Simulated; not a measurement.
## One crystal, many levels of theory: WO2 (2H monolayer)

Aim: the gap of WO2 (2H monolayer) at several levels of theory on one structure, with the time that each takes.

Main program and level: unnamed code; density functionals, hybrids and G0W0, plane waves, PAW.

### Step 1. Starting point

The cell holds 3 atoms: 1 W and 2 O. Its edges and angles: a = 2.808 Å, b = 2.808 Å, c = 28.100 Å, α = 90.0°, β = 90.0°, γ = 120.0°. Vacuum lies along c.

The structure was relaxed with PBEsol. The runs that relaxed it are not among those shown. Spin-orbit coupling is left out unless a step names it. The Coulomb interaction is cut off across the vacuum.

The logs state that the PAW files were generated under PBE.

### Step 2. PBEsol on the 9×9×1 mesh

Levels along a band path and on the mesh show where this functional puts the band edges.

This step: DFT, PBEsol, plane waves, PAW; PAW set soft_1.

File input.yaml:

```yaml
crystal:
  lattice:
    - [2.8079840141, 0.0, 0.0]
    - [-1.4039920071, 2.4317854897, 0.0]
    - [0.0, 0.0, 28.1]
  atoms:
    - { symbol: W, position: [0.3333333333, 0.6666666667, 0.5] }
    - { symbol: O, position: [0.6666666667, 0.3333333333, 0.543690874] }
    - { symbol: O, position: [0.6666666667, 0.3333333333, 0.456309126] }
  periodic: [true, true, false]
kpoints:
  mp_grid: { grid: [9, 9, 1] }
  band_path:
    path:
      - [0, 0, 0]
      - [0.5, 0, 0]
      - [0.3333333333333, 0.3333333333333, 0]
      - [0, 0, 0]
    npoints: 10
hamiltonian:
  xc: pbesol
  pseudopotentials: { kind: paw, paw: { folder: soft_1 }, xc_functional: pbe }
scf:
  occupations: { method: fermi_dirac, width: 0.02 }
  n_extra_bands: 5
output:
  eigenvalues: true
  write_density: true
  write_potential: true
  elf: true
  volumetric_format: npy
```

The run is started by

```
> dft run input.yaml --threads 4 --pin off --max-ram 17510MiB --backend cpu --events-out ev --progress --plain --runs-dir out
```

Numbers of over 12 decimals in the logs are rounded to 6 here.

The program printed:

```text
scf.n_extra_bands = 5 over 13 filled bands (N_el = 26.0): the run solves 18 bands
Engine: dft, aarch64-unknown-linux-gnu
Pseudopotentials: kind: paw
Pseudopotential: W, paw, valence charge 14, recommended cutoff 420 eV (normal), soft_1/W.paw
Pseudopotential: O, paw, valence charge 6, recommended cutoff 420 eV (normal), soft_1/O.paw
Functional definition: PBEsol
  exchange = pbesol_x
  correlation = pbesol_c
Crystal: 3 atoms, lattice volume = 191.878 Å³
Basis set: ecut = 420 eV, 3777 PW (Γ)
Bands: 18, of which v1, the nominal top of the filled ones, is band 13 counted from 1 (12 counted from 0)
Symmetry: 12 space group operations
Space group: P-6m2 (ITA 187), of the structure as read, at distance tolerance 5.8e-5 Å
k-points: 12 of 81 (time reversal used)
Non-local potential: W, projectors of the file, l = 0: 3, l = 1: 2, l = 2: 2, l = 3: 1
Non-local potential: O, projectors of the file, l = 0: 2, l = 1: 2, l = 2: 1
PAW form: soft (Blöchl's): semilocal exchange-correlation on the pseudo side does not see the compensation charge
PAW frozen core: W, regenerated for the run's functional, and the local potential with it (the file was generated under x = pbe(κ = 0.804, μ = 0.219515), c = pbe(β = 0.066725))
PAW frozen core: O, regenerated for the run's functional, and the local potential with it (the file was generated under x = pbe(κ = 0.804, μ = 0.219515), c = pbe(β = 0.066725))
PAW one-centre angular grid: W, 590 points (default); XC on 64 Gauss nodes
PAW one-centre angular grid: O, 110 points (default); XC on 64 Gauss nodes
Initial density: superposition of atomic densities (neutral atoms: chi_scale 0, normalization atom)
Initial wavefunctions: pseudopotential atomic-orbital guess
Functional: x = pbesol(κ = 0.804, μ = 0.123457), c = pbesol(β = 0.046)
SCF iter   1: F=—  HF=-11382.343324 eV  |F-HF|=—  |Δ(HF+E_count)|=         —  Δρ=6.68e-2  dr2=9.21e0  ethr=3.10e-3  ⟨swp⟩=14.4  Hψ=2038  notcnv=0
preconditioner: auto → none  [insulator: Δε(μ)=1.940 eV  Ē_g=14.319 eV  σ=0.020 eV  W_gap=1.00  n_scr=16 (ndim 8)  ℏωp=11.4 eV  f_vac=0.795  D(μ)=0.00/eV (n_scr^D=0)  ε∞_Penn≈1.6]
SCF iter   2: F=—  HF=-11382.647089 eV  |F-HF|=—  |Δ(HF+E_count)|=   3.04e-1  Δρ=7.88e-2  dr2=1.34e1  ethr=3.10e-3  ⟨swp⟩=6.6  Hψ=983  notcnv=0  defer=12
preconditioner: auto → LDOS  [insulator: Δε(μ)=0.125 eV  Ē_g=11.962 eV  σ=0.020 eV  W_gap=0.91  n_scr=16 (ndim 8)  ℏωp=11.4 eV  f_vac=0.802  D(μ)=0.14/eV (n_scr^D=2)  ε∞_Penn≈1.9  β→1.0]
SCF iter   3: F=—  HF=-11380.235479 eV  |F-HF|=—  |Δ(HF+E_count)|=    2.41e0  Δρ=1.18e-2  dr2=7.90e-2  ethr=3.10e-3  ⟨swp⟩=5.3  Hψ=769  notcnv=0  defer=11
SCF iter   4: F=—  HF=-11380.225103 eV  |F-HF|=—  |Δ(HF+E_count)|=   1.04e-2  Δρ=2.40e-3  dr2=1.16e-2  ethr=3.04e-4  ⟨swp⟩=4.3  Hψ=701  notcnv=0  defer=12
SCF iter   5: F=—  HF=-11380.223374 eV  |F-HF|=—  |Δ(HF+E_count)|=   1.73e-3  Δρ=8.51e-4  dr2=2.44e-3  ethr=4.45e-5  ⟨swp⟩=3.1  Hψ=468  notcnv=0  defer=12
SCF iter   6: F=—  HF=-11380.222892 eV  |F-HF|=—  |Δ(HF+E_count)|=   4.81e-4  Δρ=1.95e-4  dr2=8.94e-5  ethr=9.37e-6  ⟨swp⟩=3.8  Hψ=523  notcnv=0  defer=12
SCF iter   7: F=—  HF=-11380.222965 eV  |F-HF|=—  |Δ(HF+E_count)|=   7.26e-5  Δρ=3.31e-5  dr2=2.12e-6  ethr=3.44e-7  ⟨swp⟩=3.8  Hψ=443  notcnv=0  defer=12
SCF iter   8: F=—  HF=-11380.222965 eV  |F-HF|=—  |Δ(HF+E_count)|=   3.19e-7  Δρ=9.32e-6  dr2=2.69e-7  ethr=8.15e-9  ⟨swp⟩=3.8  Hψ=488  notcnv=0  defer=12
SCF iter   9: F=-11380.222965 eV  HF=-11380.222965 eV  |F-HF|=7.57e-10  |Δ(HF+E_count)|=   5.53e-8  Δρ=8.12e-7  dr2=6.23e-10  ethr=3.85e-10  ⟨swp⟩=18.0  Hψ=1132  notcnv=0
SCF 1 converged in 9 iterations: F = -11380.222965 eV  dr2 = 6.23e-10
[...]
NSCF: frozen V_eff on 31 k-points
WARN: The output density's exchange-correlation potential varies sharply where the density is thin. Do not read a vacuum level from v_tot or v_xc, or from such a field of the output density. On a cell that repeats whose density bears no net charge and no dipole along the vacuum's axis use v_es (v_loc + v_h of the components); under efield.dipole_correction with no amplitude use v_es + v_field, which holds any externa [...]
SCF converged after 9 iterations
Free energy (F): -11380.222965 eV
Harris-Foulkes:  -11380.222965 eV  (|F-HF|=7.57e-10)
Internal energy: -11380.222965 eV  (E = F + TS)
E sigma→0 (E₀):  -11380.222965 eV
Fermi energy:    -5.605160 eV
--- Per-component energies (eV) ---
  E_band       = -704.778490
  E_kinetic    = 757.430907
  E_local      = -54345.148109  (includes V_loc(G=0)·N_el)
  E_nonlocal   = 81.855631
  E_hartree    = 26731.147348
  E_xc         = -406.937085
  E_vxc        = -412.008820  (∫ρ·V_xc dr)
  E_paw        = -8763.932854  (= ΣΔE_a)
  E_vpaw       = -249.205379  (= ΣTr[D̂ρ^β])
  E_aug_tail   = 0.001698  (compensation charges beyond the density's cutoff)
  E_ewald      = 24565.067065
  E_core_change = 0.292434  (= ΣΔE_core)
  E_smearing   = -0.000000  (= −TS)
  E_closure    = -0.000000  (closes the sum)
  Σ components = -11380.222965   (vs F -11380.222965, Δ=0.00e0)
--- Band table (eV; the first three rows and the last of 12) ---
  k-point 0: bands = [... 9 lower, -10.9188, -10.9188, -9.9467, -6.3155, -4.3543, -4.3543, -3.3879, -3.3186, ... 1 higher]
  k-point 1: bands = [... 9 lower, -11.3702, -11.1615, -9.6942, -6.7485, -4.2911, -4.1173, -3.5062, -2.9830, ... 1 higher]
  k-point 2: bands = [... 9 lower, -11.7004, -11.5193, -9.6245, -7.7378, -4.0068, -3.6157, -3.4523, -2.2205, ... 1 higher]
  k-point 11: bands = [... 9 lower, -12.1719, -10.8392, -10.3144, -7.9497, -4.8810, -1.7214, -1.6001, -1.1146, ... 1 higher]
```

It took 5.5 s on 4 threads of Arm Neoverse N1, shared host; peak memory 0.41 GiB; 20 s of CPU time.

The column dr2 measures how far the density is from self-consistency, as an energy; F and HF (Harris–Foulkes) agree once it is small.

This step gave:

| Quantity | Value |
| --- | --- |
| filled bands | 13 |
| gap | 1.434 eV |
| valence top at | Γ |
| conduction bottom at | K |
| least direct gap | 1.961 eV |
| cell height | 28.1 Å |
| thickness between outer atoms | 2.455 Å |
| ionisation potential (top face) | 6.315 eV |
| electron affinity (top face) | 4.881 eV |

Over mesh and path the gap is 1.434 eV, from k = Γ to k = (0.333, 0.333, 0.000). The least direct gap found is 1.961 eV, at k = Γ. The program's warnings for this run: xc potential rough in thin density.

### Step 3. PBEsol+SOC on the 9×9×1 mesh

This run has two-component orbitals with spin-orbit coupling.

This step: DFT, PBEsol with spin-orbit coupling, plane waves, PAW; PAW set soft_1.

input.yaml, the sections that differ from step 2:

```yaml
hamiltonian:
  xc: pbesol
  pseudopotentials: { kind: paw_fr, paw: { folder: soft_1 }, xc_functional: pbe }
scf:
  occupations: { method: fixed }
  n_extra_bands: 10
magnetization:
  noncollinear: true
  spin_orbit: true
output:
  eigenvalues: true
# crystal, kpoints: as in step 2
```

The program printed:

```text
[...]
non-collinear run that drives no moment, with spin-orbit: no starting moment large enough to seed its density (crystal.atoms[].spin), no starting occupations that ask for one, no magnetisation constraint and no magnetic field, so the semilocal B_xc is pinned to zero
Crystal: 3 atoms, lattice volume = 191.878 Å³
Basis set: ecut = 420 eV, 3777 PW (Γ)
Bands: 36, of which v1, the nominal top of the filled ones, is band 26 counted from 1 (25 counted from 0)
Symmetry: 12 space group operations + 12 with time reversal
[...]
k-points: 12 of 81 (time reversal used)
Projection manifold: j_resolved (fully-relativistic pseudo-atomic orbitals)
[...]
NSCF: frozen V_eff on 31 k-points
SCF converged after 8 iterations
Magnetization: |M| = 0.0000 μB,  M = (+0.0000, +0.0000, +0.0000) μB
Absolute magnetization: 0.0000 μB (∫|m|)
  site 0: m = (+0.0000, +0.0000, +0.0000) μB, |m| = 0.0000 μB  (R = 0.84 Å)
  site 1: m = (+0.0000, +0.0000, +0.0000) μB, |m| = 0.0000 μB  (R = 0.84 Å)
  site 2: m = (+0.0000, +0.0000, +0.0000) μB, |m| = 0.0000 μB  (R = 0.84 Å)
Free energy (F): -11404.349996 eV
[...]
Internal energy: -11404.349996 eV  (E = F + TS)
E sigma→0 (E₀):  -11404.349996 eV
Fermi energy:    -6.325505 eV
[...]
--- Band table (eV; the first three rows and the last of 12) ---
  k-point 0: bands = [... 22 lower, -9.9489, -9.9489, -6.3255, -6.3255, -4.5686, -4.5686, -4.1491, -4.1491, ... 6 higher]
  k-point 1: bands = [... 22 lower, -9.6971, -9.6971, -6.7528, -6.7528, -4.4419, -4.4419, -4.0141, -4.0141, ... 6 higher]
  k-point 2: bands = [... 22 lower, -9.6276, -9.6276, -7.7331, -7.7331, -4.1161, -4.1161, -3.6746, -3.6746, ... 6 higher]
  k-point 11: bands = [... 22 lower, -10.3400, -10.2924, -8.1359, -7.7447, -4.9065, -4.8878, -2.0104, -1.8121, ... 6 higher]
```

Wall time 30 s (4 threads); peak memory 0.84 GiB.

Numbers from this step:

- filled bands: 26
- gap: 1.419 eV
- valence top at: Γ
- conduction bottom at: K
- least direct gap: 1.757 eV
- cell height: 28.1 Å
- thickness between outer atoms: 2.455 Å
- ionisation potential (top face): 6.325 eV
- electron affinity (top face): 4.906 eV

Over mesh and path the gap is 1.419 eV, from k = Γ to k = (0.333, 0.333, 0.000). The least direct gap found is 1.757 eV, at k = Γ. PBEsol+SOC against PBEsol: 1.419 − 1.434 = −0.015 eV, with the same mesh, set of files (read in its fully relativistic form for the spin-orbit run) and cutoff, and both edges at the same k points.

### Step 4. HSE06 on the 6×6×1 mesh

HSE06 mixes in a quarter of exact exchange at short range.

This step: DFT, HSE06, plane waves, PAW; PAW set soft_1.

input.yaml, the sections that differ from step 3:

```yaml
kpoints:
  mp_grid: { grid: [6, 6, 1] }
  band_path:
    path: [[0.0, 0.0, 0.0], [0.5, 0.0, 0.0], [0.3333333333, 0.3333333333, 0.0]]
    npoints: 1
hamiltonian:
  xc: hse06
  pseudopotentials: { kind: paw, paw: { folder: soft_1 } }
scf:
  occupations: { method: fixed }
  n_extra_bands: 5
  convergence: { dr2_threshold: 1.0e-10 }
# crystal, output: as in step 3
# magnetization: removed
```

The program printed:

```text
[...]
davidson cushion auto → on  (no smearing: the cushion is to keep the highest requested band from converging to the state above it; pin scf.eigensolver.cushion to override)
Crystal: 3 atoms, lattice volume = 191.878 Å³
Basis set: ecut = 420 eV, 3777 PW (Γ)
Bands: 18, of which v1, the nominal top of the filled ones, is band 13 counted from 1 (12 counted from 0)
Symmetry: 12 space group operations
[...]
k-points: 7 of 36 (time reversal used)
[...]
k-point 0: bands = [... 9 lower, -12.1262, -12.1262, -11.2210, -6.9591, -4.1974, -4.1974, -2.9175, -2.8470, ... 1 higher]
  k-point 1: bands = [... 9 lower, -13.0162, -12.6591, -10.8703, -7.9635, -4.0119, -3.6750, -3.0792, -2.1017, ... 1 higher]
  k-point 2: bands = [... 9 lower, -13.5387, -12.1033, -11.0999, -9.1191, -3.1182, -2.9416, -2.4626, -0.8430, ... 1 higher]
  k-point 6: bands = [... 9 lower, -13.4908, -12.1046, -11.7007, -8.6931, -4.8769, -1.1601, -1.0645, -0.4548, ... 1 higher]
  the weakly bound empty levels are not read free of the cell's end (exact_exchange)
[key lines of the parts left out:]
Free energy (F): -11521.832274 eV
Fermi energy:    -6.959082 eV
```

Wall time 42 s (4 threads); peak memory 1.9 GiB.

Numbers from this step:

| Item | Value |
| --- | --- |
| gap | 2.082 eV |
| valence top at | Γ |
| conduction bottom at | K |
| least direct gap | 2.762 eV |
| ionisation potential (top face) | 6.959 eV |
| electron affinity (top face) | 4.877 eV |
| exact-exchange fraction | 0.25 |

Over mesh and listed points the gap is 2.082 eV, from k = Γ to k = (0.333, 0.333, 0.000). The least direct gap found is 2.762 eV, at k = Γ. HSE06 against PBEsol: 2.082 − 1.434 = +0.648 eV. The runs also differ in mesh (9×9×1 and 6×6×1), so how much of this comes from the functional alone is not known.

### Step 5. PBE0 on the 6×6×1 mesh

PBE0 mixes in a quarter of exact exchange at all distances.

This step: DFT, PBE0, plane waves, PAW; PAW set soft_1.

input.yaml, as its differences from that of step 4:

```diff
@@ -16,3 +16,3 @@
 hamiltonian:
-  xc: hse06
+  xc: pbe0
   pseudopotentials: { kind: paw, paw: { folder: soft_1 } }
@@ -21,3 +21,2 @@
   n_extra_bands: 5
-  convergence: { dr2_threshold: 1.0e-10 }
 output:
```

The program printed:

```text
[...]
Crystal: 3 atoms, lattice volume = 191.878 Å³
Basis set: ecut = 420 eV, 3777 PW (Γ)
Bands: 18, of which v1, the nominal top of the filled ones, is band 13 counted from 1 (12 counted from 0)
Symmetry: 12 space group operations
[...]
k-points: 7 of 36 (time reversal used)
[...]
k-point 0: bands = [... 9 lower, -12.5238, -12.5238, -11.6335, -7.3059, -3.8448, -3.8448, -2.5584, -2.4704, ... 1 higher]
  k-point 1: bands = [... 9 lower, -13.4250, -13.0629, -11.2768, -8.3374, -3.6530, -3.3088, -2.7064, -1.7194, ... 1 higher]
  k-point 2: bands = [... 9 lower, -13.9517, -12.5098, -11.5094, -9.5190, -2.7510, -2.5616, -2.0842, -0.4549, ... 1 higher]
  k-point 6: bands = [... 9 lower, -13.9109, -12.5151, -12.1112, -9.0638, -4.5434, -0.7745, -0.6760, -0.0678, ... 1 higher]
  the weakly bound empty levels are not read free of the cell's end (exact_exchange)
[key lines of the parts left out:]
Free energy (F): -11519.521764 eV
Fermi energy:    -7.305873 eV
```

Run time: 40 s. Hardware: 4 threads; peak memory 1.9 GiB; 2.4 min of CPU time.

Numbers from this step:

```
gap                             : 2.762 eV
valence top at                  : Γ
conduction bottom at            : K
least direct gap                : 3.461 eV
ionisation potential (top face) : 7.306 eV
electron affinity (top face)    : 4.543 eV
exact-exchange fraction         : 0.25
```

Over mesh and listed points the gap is 2.762 eV, from k = Γ to k = (0.333, 0.333, 0.000). The least direct gap found is 3.461 eV, at k = Γ. PBE0 against HSE06: 2.762 − 2.082 = +0.680 eV, with the same mesh, files and cutoff, and both edges at the same k points.

### Step 6. G0W0@PBEsol, 6×6×1 mesh, 372 empty bands, screening to 90 eV, PAW set soft_1 files

G0W0 replaces the xc potential by a self-energy built once from the orbitals of the start. Levels are corrected in the window of bands that the input names, at points of the mesh.

This step: G0W0 on PBEsol, plane waves, PAW; PAW set soft_1.

File input.yaml:

```yaml
crystal:
  lattice:
    - [2.8079840141, 0.0, 0.0]
    - [-1.4039920071, 2.4317854897, 0.0]
    - [0.0, 0.0, 28.1]
  atoms:
    - { symbol: W, position: [0.3333333333, 0.6666666667, 0.5] }
    - { symbol: O, position: [0.6666666667, 0.3333333333, 0.543690874] }
    - { symbol: O, position: [0.6666666667, 0.3333333333, 0.456309126] }
  periodic: [true, true, false]
kpoints:
  mp_grid: { grid: [6, 6, 1] }
hamiltonian:
  xc: pbesol
  pseudopotentials: { kind: paw, paw: { folder: soft_1 }, xc_functional: pbe }
scf:
  occupations: { method: fixed }
  convergence: { dr2_threshold: 1.0e-10 }
gw:
  n_empty_bands: 372
  ecut_chi: 90.0
  qp_bands: [v2, c2]
  qp_kpoints: band_edges
  screening: { model: contour_deformation }
```

The program printed:

```text
[...]
Crystal: 3 atoms, lattice volume = 191.878 Å³
Basis set: ecut = 420 eV, 3777 PW (Γ)
Bands: 17, of which v1, the nominal top of the filled ones, is band 13 counted from 1 (12 counted from 0)
Symmetry: 12 space group operations
[...]
k-points: 7 of 36 (time reversal used)
[...]
1    15     -3.8695   -17.3237    -3.6501   -21.9422  0.7347    -2.8691    -2.9011  root
[...]
6    12    -10.3162   -26.6526     5.2339   -20.9560  0.6880   -10.7870   -10.7788  root
     6    13     -7.9495   -22.0519     1.3754   -20.4730  0.7465    -8.1539    -8.1530  root
     6    14     -4.8826   -17.3664    -3.5864   -21.8656  0.7502    -3.9456    -3.9698  root
     6    15     -1.7227   -17.1610    -5.8312   -24.0686  0.6968    -0.5929    -0.6464  root
[key lines of the parts left out:]
SCF converged after 11 iterations
Free energy (F): -11380.222976 eV
Fermi energy:    -6.316725 eV
```

Elapsed: 3.5 min, on 4 threads; peak memory 2.5 GiB.

Numbers from this step:

```yaml
bands_summed: 385
plane_waves_in_the_screening_matrix: 367
g0w0_gap_over_the_corrected_points: 2.537 eV
k_of_the_valence_top: 0, 0, 0
k_of_the_conduction_bottom: 0.3333, 0.3333, 0
starting_gap_on_the_mesh: 1.434 eV
z_at_the_valence_top: 0.7444
z_at_the_conduction_bottom: 0.7502
least_direct_g0w0_gap_over_the_corrected_points: 3.174 eV
```

Over 6 of 7 irreducible mesh points the G0W0 gap is 2.537 eV, from k = Γ to k = (0.333, 0.333, 0.000). The PBEsol gap of this run on the mesh is 1.434 eV. The two states that bound the G0W0 gap lie that far apart at the start, so the correction of the gap is 2.537 − 1.434 = +1.103 eV.

(Continued in part 2 of 2.)

[Paths, hosts, dates, memory and timing lines, banners, echoed tables and standing remarks are left out of the program output.]

[Logs are printed without paths, hosts, clocks, repeated set-up lines and the standing remarks that a program may print on its own settings, such as how far it seeks lower states.]

[Runs of the session that timed out or met a known fault of the program may be left out.]

[Cells called generated may have been cut or substituted from an entry of the Crystallography Open Database or the Materials Project.]

[Hosts, paths, dates, database ids (printed as entryN), source tags and the programs' standing remarks are cut or masked in the printed files.]
